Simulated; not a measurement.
**Ca on Pd(100): change of the work function**

Aim: the work function of Pd(100) at several coverages of Ca (hollow site), and the dipole that each adsorbate carries.

Program: an electronic-structure code. Level of theory: plane-wave DFT, RPBE, built-in PAW. Results are calculated unless marked as measured.

## (1) Set-up

The cell holds 4 atoms: 4 Pd. Its edges and angles: a = 2.751 Å, b = 2.751 Å, c = 23.835 Å, α = 90.0°, β = 90.0°, γ = 90.0°. Vacuum lies along c.

As a file:

```cif
data_structure
_symmetry_space_group_name_H-M 'P 1'
_symmetry_Int_Tables_number 1
_cell_length_a 2.7506
_cell_length_b 2.7506
_cell_length_c 23.8350
_cell_angle_alpha 90.000
_cell_angle_beta 90.000
_cell_angle_gamma 90.000
_cell_volume 180.34
loop_
_atom_site_label
_atom_site_type_symbol
_atom_site_fract_x
_atom_site_fract_y
_atom_site_fract_z
_atom_site_occupancy
Pd1 Pd 0.50000 0.50000 0.37760 1
Pd2 Pd 0.00000 0.00000 0.45920 1
Pd3 Pd 0.50000 0.50000 0.54080 1
Pd4 Pd 0.00000 0.00000 0.62240 1
```

## (2) The clean slab

The bare slab comes first, as the zero from which every change is counted. The two lowest layers are held at bulk places and the upper ones relax. The dipole correction removes the false field that a one-sided slab makes across the periodic vacuum, so each face gets a flat vacuum level of its own.

input.yaml reads:

```yaml
crystal:
  lattice:
    - [2.7506453788, 0.0, 0.0]
    - [0.0, 2.7506453788, 0.0]
    - [0.0, 0.0, 23.835]
  atoms:
    - { symbol: Pd, position: [0.5, 0.5, 0.3775959723] }
    - { symbol: Pd, position: [0.0, 0.0, 0.4591986574] }
    - { symbol: Pd, position: [0.5, 0.5, 0.5408013426] }
    - { symbol: Pd, position: [0.0, 0.0, 0.6224040277] }
kpoints:
  mp_grid: { grid: [11, 11, 1] }
hamiltonian:
  xc: rpbe
scf:
  occupations: { method: fermi_dirac, width: 0.1 }
  convergence: { dr2_threshold: 1.0e-08 }
efield:
  axis: 3
  dipole_correction: true
  ramp_position: 0.97
  ramp_width: 0.06
relax:
  f_tol: 0.02
  max_steps: 60
  constraints: [{ sites: [0, 1] }]
output:
  write_potential: true
  write_density: true
  volumetric_format: npy
```

The run is started by

```sh
> dft run input.yaml --threads 4 --pin off --max-ram 12288MiB --backend cpu --events-out ev --progress --plain --runs-dir out
```

Numbers of over 12 decimals in the logs are rounded to 6 here.

Output:

```text
Engine: dft, aarch64-unknown-linux-gnu
Pseudopotentials: kind: paw
Pseudopotential: Pd, paw, valence charge 18, recommended cutoff 420 eV (normal), Pd.paw
Functional definition: RPBE
  parameter kappa = 0.804
  parameter beta = 0.066725
  exchange = rpbe_x(kappa = kappa, mu = beta*pi^2/3)
  correlation = pbe_c(beta = beta)
Crystal: 4 atoms, lattice volume = 180.337 Å³
Basis set: ecut = 420 eV, 3579 PW (Γ), exchange–correlation on 40×40×320 points (8 copies of the dense FFT grid, shifted against one another)
Bands: 44, of which v1, the nominal top of the filled ones, is band 36 counted from 1 (35 counted from 0)
Symmetry: 8 space group operations
k-points: 21 of 121
Non-local potential: Pd, projectors of the file, l = 0: 2, l = 1: 2, l = 2: 2, l = 3: 1
PAW form: soft (Blöchl's): semilocal exchange-correlation on the pseudo side does not see the compensation charge
PAW frozen core: Pd, regenerated for the run's functional, and the local potential with it (the file was generated under x = pbe(κ = 0.804, μ = 0.219515), c = pbe(β = 0.066725))
PAW one-centre angular grid: Pd, 590 points (default); XC on 64 Gauss nodes
Initial density: superposition of atomic densities (neutral atoms: chi_scale 0, normalization atom), corrected by the library's trained network
Initial wavefunctions: pseudopotential atomic-orbital guess
Functional: x = rpbe, c = pbe(β = 0.066725)
SCF iter   1: F=—  HF=-27921.171126 eV  |F-HF|=—  |Δ(HF+E_count)|=         —  Δρ=8.77e-3  dr2=6.85e-1  ethr=1.77e-3  p=0.000 e·Å  D=1.08e-13 V/Å  ΔV_dip=-0.00 eV  dr2_dipole=4.52e-8  V_vac-E_F(+/−)=4.75/4.75 eV  ⟨swp⟩=8.3  Hψ=4124  notcnv=0  defer=7
efield: sawtooth ramp at fractional position 0.9700 (set: `efield.ramp_position`, or a place that a band, a saddle search or an elastic batch's reference lends), width 0.0600; the density the first Hamiltonian is built on has a dipole p = 0.000 e·Å; the dipole correction subtracts the counter field D = 1.08e-13 V/Å, which shifts the + side's vacuum level by -0.00 eV against the − side's; the planar-averaged density in the ramp window peaks in size at 7.1e-6 e/Å³
preconditioner: auto → LDOS  [metal: Δε(μ)=0.014 eV  Ē_g=7.072 eV  σ=0.100 eV  W_gap=0.04  n_scr=28 (ndim 8)  ℏωp=17.5 eV  f_vac=0.617  D(μ)=7.99/eV (n_scr^D=72)  β→1.0]
SCF iter   2: F=—  HF=-27921.171789 eV  |F-HF|=—  |Δ(HF+E_count)|=   6.63e-4  Δρ=8.81e-3  dr2=1.69e-1  ethr=9.52e-4  p=-0.000 e·Å  D=-1.61e-5 V/Å  ΔV_dip=0.00 eV  dr2_dipole=6.93e-9  V_vac-E_F(+/−)=4.94/4.94 eV  ⟨swp⟩=2.9  Hψ=1622  notcnv=0  defer=26
SCF iter   3: F=—  HF=-27921.143574 eV  |F-HF|=—  |Δ(HF+E_count)|=   2.82e-2  Δρ=3.78e-3  dr2=8.25e-2  ethr=2.35e-4  p=-0.000 e·Å  D=-8.93e-6 V/Å  ΔV_dip=0.00 eV  dr2_dipole=1.34e-9  V_vac-E_F(+/−)=4.88/4.88 eV  ⟨swp⟩=2.0  Hψ=1426  notcnv=0  defer=26
SCF iter   4: F=—  HF=-27921.140395 eV  |F-HF|=—  |Δ(HF+E_count)|=   3.18e-3  Δρ=8.23e-4  dr2=1.16e-3  ethr=1.15e-4  p=-0.000 e·Å  D=-3.11e-6 V/Å  ΔV_dip=0.00 eV  dr2_dipole=1.10e-9  V_vac-E_F(+/−)=4.90/4.90 eV  ⟨swp⟩=1.8  Hψ=941  notcnv=0  defer=26
SCF iter   5: F=—  HF=-27921.140813 eV  |F-HF|=—  |Δ(HF+E_count)|=   4.18e-4  Δρ=2.22e-4  dr2=1.15e-4  ethr=1.62e-6  p=-0.000 e·Å  D=-4.41e-7 V/Å  ΔV_dip=0.00 eV  dr2_dipole=4.81e-9  V_vac-E_F(+/−)=4.89/4.89 eV  ⟨swp⟩=2.2  Hψ=1464  notcnv=0  defer=26
SCF iter   6: F=—  HF=-27921.140894 eV  |F-HF|=—  |Δ(HF+E_count)|=   8.09e-5  Δρ=5.35e-5  dr2=5.03e-6  ethr=1.59e-7  p=-0.000 e·Å  D=-1.09e-6 V/Å  ΔV_dip=0.00 eV  dr2_dipole=3.07e-10  V_vac-E_F(+/−)=4.90/4.90 eV  ⟨swp⟩=2.1  Hψ=1428  notcnv=0  defer=26
SCF iter   7: F=—  HF=-27921.141014 eV  |F-HF|=—  |Δ(HF+E_count)|=   1.20e-4  Δρ=1.67e-5  dr2=8.60e-7  ethr=6.99e-9  p=-0.000 e·Å  D=-6.44e-7 V/Å  ΔV_dip=0.00 eV  dr2_dipole=7.12e-11  V_vac-E_F(+/−)=4.90/4.90 eV  ⟨swp⟩=2.8  Hψ=1899  notcnv=0  defer=26
SCF iter   8: F=—  HF=-27921.141015 eV  |F-HF|=—  |Δ(HF+E_count)|=   6.21e-7  Δρ=6.57e-6  dr2=8.20e-8  ethr=1.19e-9  p=-0.000 e·Å  D=-6.18e-8 V/Å  ΔV_dip=0.00 eV  dr2_dipole=4.27e-11  V_vac-E_F(+/−)=4.90/4.90 eV  ⟨swp⟩=2.0  Hψ=1334  notcnv=0  defer=26
SCF iter   9: F=—  HF=-27921.141015 eV  |F-HF|=—  |Δ(HF+E_count)|=   1.10e-7  Δρ=2.11e-6  dr2=1.48e-8  ethr=1.39e-11  p=-0.000 e·Å  D=-8.91e-8 V/Å  ΔV_dip=0.00 eV  dr2_dipole=1.60e-12  V_vac-E_F(+/−)=4.90/4.90 eV  ⟨swp⟩=10.0  Hψ=6532  notcnv=0
SCF iter  10: F=-27921.141015 eV  HF=-27921.141015 eV  |F-HF|=8.63e-9  |Δ(HF+E_count)|=   1.90e-8  Δρ=6.49e-7  dr2=8.55e-10  ethr=1.39e-11  p=0.000 e·Å  D=2.05e-8 V/Å  ΔV_dip=-0.00 eV  dr2_dipole=3.18e-14  V_vac-E_F(+/−)=4.90/4.90 eV  ⟨swp⟩=9.0  Hψ=5787  notcnv=0
SCF 1 converged in 10 iterations: F = -27921.141015 eV  dr2 = 8.55e-10
  greatest PAW one-centre occupation: 1.000 electrons in one spin orbital (limit 2), on the Pd atom at site 0 (counted from 0), in its partial waves of l = 0
relax step   1: F+E_penalty+E_count = -27921.14101475 eV  Δ(F+E_penalty+E_count) = +0.000e0 eV  max|allowed force component| = 4.342e-1 eV/Å  Δτ_max = 0.0000 Å  (10 SCF iters, accepted)
Initial density: handed on by an earlier stage of this run
Initial wavefunctions: those handed on with the density
iter 1 solved again at ethr=3.40e-4 eV; its pass at ethr=3.10e-3 eV (dr2=2.45e-1 eV) is discarded
SCF iter   1: F=—  HF=-27921.236291 eV  |F-HF|=—  |Δ(HF+E_count)|=         —  Δρ=1.10e-2  dr2=2.79e-1  ethr=3.40e-4  p=0.000 e·Å  D=7.89e-8 V/Å  ΔV_dip=-0.00 eV  dr2_dipole=9.44e-3  V_vac-E_F(+/−)=4.94/4.94 eV  ⟨swp⟩=1.3  Hψ=3781  notcnv=0  defer=23
efield: sawtooth ramp at fractional position 0.9700 (set: `efield.ramp_position`, or a place that a band, a saddle search or an elastic batch's reference lends), width 0.0600; the density the first Hamiltonian is built on has a dipole p = 0.000 e·Å; the dipole correction subtracts the counter field D = 7.89e-8 V/Å, which shifts the + side's vacuum level by -0.00 eV against the − side's; the planar-averaged density in the ramp window peaks in size at 5.3e-6 e/Å³
eigensolver tolerance schedule calibrated: the retry pair's looser diagonalisation under-reported the residual by θ = 0.12 (0.13/decade); ethr = c·dr2/N_el runs at the constant in force after the calibration composes with the one it found (an armed cap, an earlier calibration), c = 6.1e-2
preconditioner: auto → LDOS  [metal: Δε(μ)=0.024 eV  Ē_g=7.109 eV  σ=0.100 eV  W_gap=0.06  n_scr=28 (ndim 8)  ℏωp=17.5 eV  f_vac=0.610  D(μ)=8.04/eV (n_scr^D=72)  β→1.0]
[...]
SCF iter   8: F=—  HF=-27921.186212 eV  |F-HF|=—  |Δ(HF+E_count)|=   6.02e-5  Δρ=2.61e-5  dr2=4.51e-6  ethr=2.38e-8  p=-0.000 e·Å  D=-3.44e-4 V/Å  ΔV_dip=0.01 eV  dr2_dipole=1.50e-7  V_vac-E_F(+/−)=4.92/4.92 eV  ⟨swp⟩=1.8  Hψ=1002  notcnv=0  defer=26
SCF iter   9: F=—  HF=-27921.186213 eV  |F-HF|=—  |Δ(HF+E_count)|=   1.45e-6  Δρ=9.03e-6  dr2=3.23e-7  ethr=3.85e-9  p=-0.000 e·Å  D=-3.49e-4 V/Å  ΔV_dip=0.01 eV  dr2_dipole=8.10e-9  V_vac-E_F(+/−)=4.92/4.91 eV  ⟨swp⟩=2.2  Hψ=1244  notcnv=0  defer=26
SCF iter  10: F=—  HF=-27921.186213 eV  |F-HF|=—  |Δ(HF+E_count)|=   2.95e-7  Δρ=3.79e-6  dr2=7.62e-8  ethr=2.76e-10  p=-0.000 e·Å  D=-3.47e-4 V/Å  ΔV_dip=0.01 eV  dr2_dipole=4.53e-10  V_vac-E_F(+/−)=4.92/4.91 eV  ⟨swp⟩=1.9  Hψ=1135  notcnv=0  defer=26
SCF iter  11: F=—  HF=-27921.186214 eV  |F-HF|=—  |Δ(HF+E_count)|=   5.19e-8  Δρ=1.18e-6  dr2=1.01e-8  ethr=6.51e-11  p=-0.000 e·Å  D=-3.48e-4 V/Å  ΔV_dip=0.01 eV  dr2_dipole=1.15e-10  V_vac-E_F(+/−)=4.92/4.91 eV  ⟨swp⟩=1.8  Hψ=1070  notcnv=0  defer=26
SCF iter  12: F=-27921.186214 eV  HF=-27921.186214 eV  |F-HF|=3.38e-10  |Δ(HF+E_count)|=   7.04e-9  Δρ=5.92e-7  dr2=1.75e-9  ethr=8.54e-12  p=-0.000 e·Å  D=-3.49e-4 V/Å  ΔV_dip=0.01 eV  dr2_dipole=9.12e-11  V_vac-E_F(+/−)=4.92/4.91 eV  ⟨swp⟩=8.3  Hψ=5379  notcnv=0
SCF 2 converged in 12 iterations: F = -27921.186214 eV  dr2 = 1.75e-9
relax step   2: F+E_penalty+E_count = -27921.18621353 eV  Δ(F+E_penalty+E_count) = -4.520e-2 eV  max|allowed force component| = 3.940e-2 eV/Å  Δτ_max = 0.1950 Å  (12 SCF iters, accepted)
SCF iter   1: F=—  HF=-27921.186266 eV  |F-HF|=—  |Δ(HF+E_count)|=         —  Δρ=3.06e-4  dr2=7.36e-4  ethr=1.69e-6  p=-0.000 e·Å  D=-3.49e-4 V/Å  ΔV_dip=0.01 eV  dr2_dipole=1.92e-4  V_vac-E_F(+/−)=4.92/4.91 eV  ⟨swp⟩=2.5  Hψ=1880  notcnv=0  defer=26
efield: sawtooth ramp at fractional position 0.9700 (set: `efield.ramp_position`, or a place that a band, a saddle search or an elastic batch's reference lends), width 0.0600; the density the first Hamiltonian is built on has a dipole p = -0.000 e·Å; the dipole correction subtracts the counter field D = -3.49e-4 V/Å, which shifts the + side's vacuum level by +0.01 eV against the − side's; the planar-averaged density in the ramp window peaks in size at 4.8e-6 e/Å³
preconditioner: auto → LDOS  [metal: Δε(μ)=0.003 eV  Ē_g=7.073 eV  σ=0.100 eV  W_gap=0.01  n_scr=28 (ndim 8)  ℏωp=17.5 eV  f_vac=0.609  D(μ)=8.09/eV (n_scr^D=72)  β→1.0]
SCF iter   2: F=—  HF=-27921.186276 eV  |F-HF|=—  |Δ(HF+E_count)|=   1.01e-5  Δρ=1.81e-4  dr2=1.17e-4  ethr=1.02e-6  p=-0.000 e·Å  D=-3.85e-4 V/Å  ΔV_dip=0.01 eV  dr2_dipole=9.20e-7  V_vac-E_F(+/−)=4.92/4.92 eV  ⟨swp⟩=2.0  Hψ=1419  notcnv=0  defer=26
SCF iter   3: F=—  HF=-27921.186256 eV  |F-HF|=—  |Δ(HF+E_count)|=   2.07e-5  Δρ=5.85e-5  dr2=4.21e-5  ethr=1.63e-7  p=-0.000 e·Å  D=-2.97e-4 V/Å  ΔV_dip=0.01 eV  dr2_dipole=5.36e-6  V_vac-E_F(+/−)=4.92/4.92 eV  ⟨swp⟩=2.3  Hψ=1483  notcnv=0  defer=26
SCF iter   4: F=—  HF=-27921.186325 eV  |F-HF|=—  |Δ(HF+E_count)|=   6.96e-5  Δρ=3.29e-5  dr2=1.33e-5  ethr=5.85e-8  p=-0.000 e·Å  D=-3.07e-4 V/Å  ΔV_dip=0.01 eV  dr2_dipole=1.95e-6  V_vac-E_F(+/−)=4.92/4.92 eV  ⟨swp⟩=1.9  Hψ=1065  notcnv=0  defer=26
SCF iter   5: F=—  HF=-27921.186311 eV  |F-HF|=—  |Δ(HF+E_count)|=   1.39e-5  Δρ=1.25e-5  dr2=1.77e-6  ethr=1.85e-8  p=-0.000 e·Å  D=-3.14e-4 V/Å  ΔV_dip=0.01 eV  dr2_dipole=6.67e-8  V_vac-E_F(+/−)=4.92/4.92 eV  ⟨swp⟩=1.8  Hψ=1016  notcnv=0  defer=26
SCF iter   6: F=—  HF=-27921.186311 eV  |F-HF|=—  |Δ(HF+E_count)|=   2.91e-8  Δρ=6.41e-6  dr2=2.06e-7  ethr=2.46e-9  p=-0.000 e·Å  D=-3.16e-4 V/Å  ΔV_dip=0.01 eV  dr2_dipole=1.29e-8  V_vac-E_F(+/−)=4.92/4.92 eV  ⟨swp⟩=2.0  Hψ=1196  notcnv=0  defer=26
SCF iter   7: F=—  HF=-27921.186311 eV  |F-HF|=—  |Δ(HF+E_count)|=   7.64e-8  Δρ=2.74e-6  dr2=5.59e-8  ethr=2.86e-10  p=-0.000 e·Å  D=-3.18e-4 V/Å  ΔV_dip=0.01 eV  dr2_dipole=2.68e-9  V_vac-E_F(+/−)=4.92/4.92 eV  ⟨swp⟩=1.7  Hψ=1031  notcnv=0  defer=26
SCF iter   8: F=-27921.186311 eV  HF=-27921.186311 eV  |F-HF|=1.20e-9  |Δ(HF+E_count)|=   2.74e-8  Δρ=1.04e-6  dr2=3.64e-9  ethr=1.39e-11  p=-0.000 e·Å  D=-3.19e-4 V/Å  ΔV_dip=0.01 eV  dr2_dipole=4.01e-12  V_vac-E_F(+/−)=4.92/4.92 eV  ⟨swp⟩=7.9  Hψ=6038  notcnv=0
SCF 3 converged in 8 iterations: F = -27921.186311 eV  dr2 = 3.64e-9
relax step   3: F+E_penalty+E_count = -27921.18631147 eV  Δ(F+E_penalty+E_count) = -9.793e-5 eV  max|allowed force component| = 1.513e-4 eV/Å  Δτ_max = 0.0045 Å  (8 SCF iters, accepted)
NSCF: frozen V_eff on 21 k-points
the band table was solved once a step of the walk had ended and its energy, with any forces and stress, was formed, with the checks that follow a solve (5105 applications of the Hamiltonian). They found nothing against the state; the energy, forces and stress were not computed again (output.eigenvalues in the input reference)
WARN: The output density's exchange-correlation potential varies sharply where the density is thin. Do not read a vacuum level from v_tot or v_xc, or from such a field of the output density. On a cell that repeats whose density bears no net charge and no dipole along the vacuum's axis use v_es (v_loc + v_h of the components); under efield.dipole_correction with no amplitude use v_es + v_field, which holds any externa [...]
SCF converged after 8 iterations
Free energy (F): -27921.186311 eV
Harris-Foulkes:  -27921.186311 eV  (|F-HF|=1.20e-9)
Internal energy: -27920.928532 eV  (E = F + TS)
E sigma→0 (E₀):  -27921.057422 eV
Entropy (-TS):   -0.257780 eV (-64.445 meV/atom)
Fermi energy:    3.206653 eV
Dipole field:    D = -0.000316 V/Å  (p = -0.000315 e·Å, saw-weighted, corrected)
Work function:   Φ+ = 4.9231 eV   Φ− = 4.9155 eV
Levels:          The Fermi level and band energies are counted from a zero that moves with the ramp; work functions are not
--- Per-component energies (eV) ---
  E_band       = -1716.531358
  E_kinetic    = 2053.827704
  E_local      = -117535.504897  (includes V_loc(G=0)·N_el)
  E_nonlocal   = 867.581547
  E_hartree    = 57528.876969
  E_xc         = -672.776515
  E_vxc        = -842.098666  (∫ρ·V_xc dr)
  E_paw        = -15033.091132  (= ΣΔE_a)
  E_vpaw       = -1318.090184  (= ΣTr[D̂ρ^β])
  E_aug_tail   = 0.000869  (compensation charges beyond the density's cutoff)
  E_efield     = 0.000000  (sawtooth field / dipole correction)
  E_vefield    = 0.001719  (∫n·V_field dr)
  E_ewald      = 44870.592288
  E_core_change = -0.435366  (= ΣΔE_core)
  E_smearing   = -0.257780  (= −TS)
  E_closure    = 0.000000  (closes the sum)
  Σ components = -27921.186311   (vs F -27921.186311, Δ=0.00e0)
--- Forces (eV/Å), atoms counted from 1 ---
  atom   1  Pd    -0.00000000     0.00000000    -0.41173115
  atom   2  Pd    -0.00000000     0.00000000     0.41168548
  atom   3  Pd    -0.00000000     0.00000000    -0.00009545
  atom   4  Pd    -0.00000000     0.00000000     0.00015129
  max |Σ_I F_I| component: 1.02e-5 eV/Å
--- Band table (eV; the first three rows and the last of 21) ---
  k-point 0: bands = [... 32 lower, 2.6703, 2.7101, 2.7101, 3.0887, 3.2038, 3.2945, 3.2945, 4.3072, ... 4 higher]
  k-point 1: bands = [... 32 lower, 2.4053, 2.4543, 2.8778, 2.9625, 3.0683, 3.1197, 3.3303, 4.7369, ... 4 higher]
  k-point 2: bands = [... 32 lower, 2.1955, 2.2968, 2.7531, 2.7904, 3.1087, 3.3072, 3.4606, 5.5877, ... 4 higher]
  k-point 20: bands = [... 32 lower, 3.3990, 3.4882, 3.7084, 3.7867, 7.2935, 8.1507, 9.3093, 10.2484, ... 4 higher]
--- Relaxed structure (3 steps of the walk, 3 accepted, 0 SCFs on fresh bases) ---
  F+E_penalty+E_count = -27921.18631147 eV   max|allowed force component| = 1.513e-4 eV/Å
  atoms:
    - { symbol: Pd, position: [0.5, 0.5, 0.377596] }
    - { symbol: Pd, position: [0.0, 0.0, 0.459199] }
    - { symbol: Pd, position: [0.5, 0.5, 0.545343] }
    - { symbol: Pd, position: [0, 0.0, 0.630549] }
```

Wall time 14 s (4 threads of Arm Neoverse V1, shared host); peak memory 0.5 GiB.

Step by step:

```
step  energy less that of the first step (eV)  largest force component (eV/Å)
   1                                   0.0000                          0.4342
   2                                  -0.0452                          0.0394
   3                                  -0.0453                          0.0002
```

The run keeps the 8 symmetry operations that it works with, so distortions that break them were not tested.

The atoms that moved most (Å):

```
atom     dx     dy     dz  length
 Pd4  0.000  0.000  0.194   0.194
 Pd3  0.000  0.000  0.108   0.108
```

This step gave:

- energy at zero smearing: -27921.0574 eV
- work function, upper face: 4.923 eV
- dipole along the normal: -3.15e-4 e·Å

Running mean over 1.945 Å of the planar mean; the ramp of the sawtooth is left out. The electron's electrostatic potential energy less the Fermi level by z:

```
z (Å)  electron's electrostatic potential energy less the Fermi level (eV)
    3                                                                 4.92
    4                                                                 4.92
    5                                                                 4.91
    6                                                                 4.87
    7                                                                 4.35
    8                                                                -1.81
    9                                                                -8.14
   10                                                                -8.52
   11                                                                -8.47
   12                                                                -7.56
   13                                                                -8.35
   14                                                                -7.59
   15                                                                -8.00
   16                                                                -2.07
   17                                                                 4.31
   18                                                                 4.88
   19                                                                 4.92
   20                                                                 4.92
```

The relaxation took 3 steps and lowered the energy by 0.045 eV; the largest force on the free atoms ends at 1.5e-4 eV/Å.

The work function of the upper face is 4.92 eV.

(Continued in part 2 of 5.)

[Logs are printed without paths, hosts, clocks, repeated set-up lines and the standing remarks that a program may print on its own settings, such as how far it seeks lower states.]

[Hosts, paths, dates, database ids (printed as entryN), source tags and the programs' standing remarks are cut or masked in the printed files.]

[Maps of the electrostatic potential energy from the program leave out the sawtooth potential of an applied field or a dipole correction, so their vacuum need not be flat; planar profiles and work functions include it.]
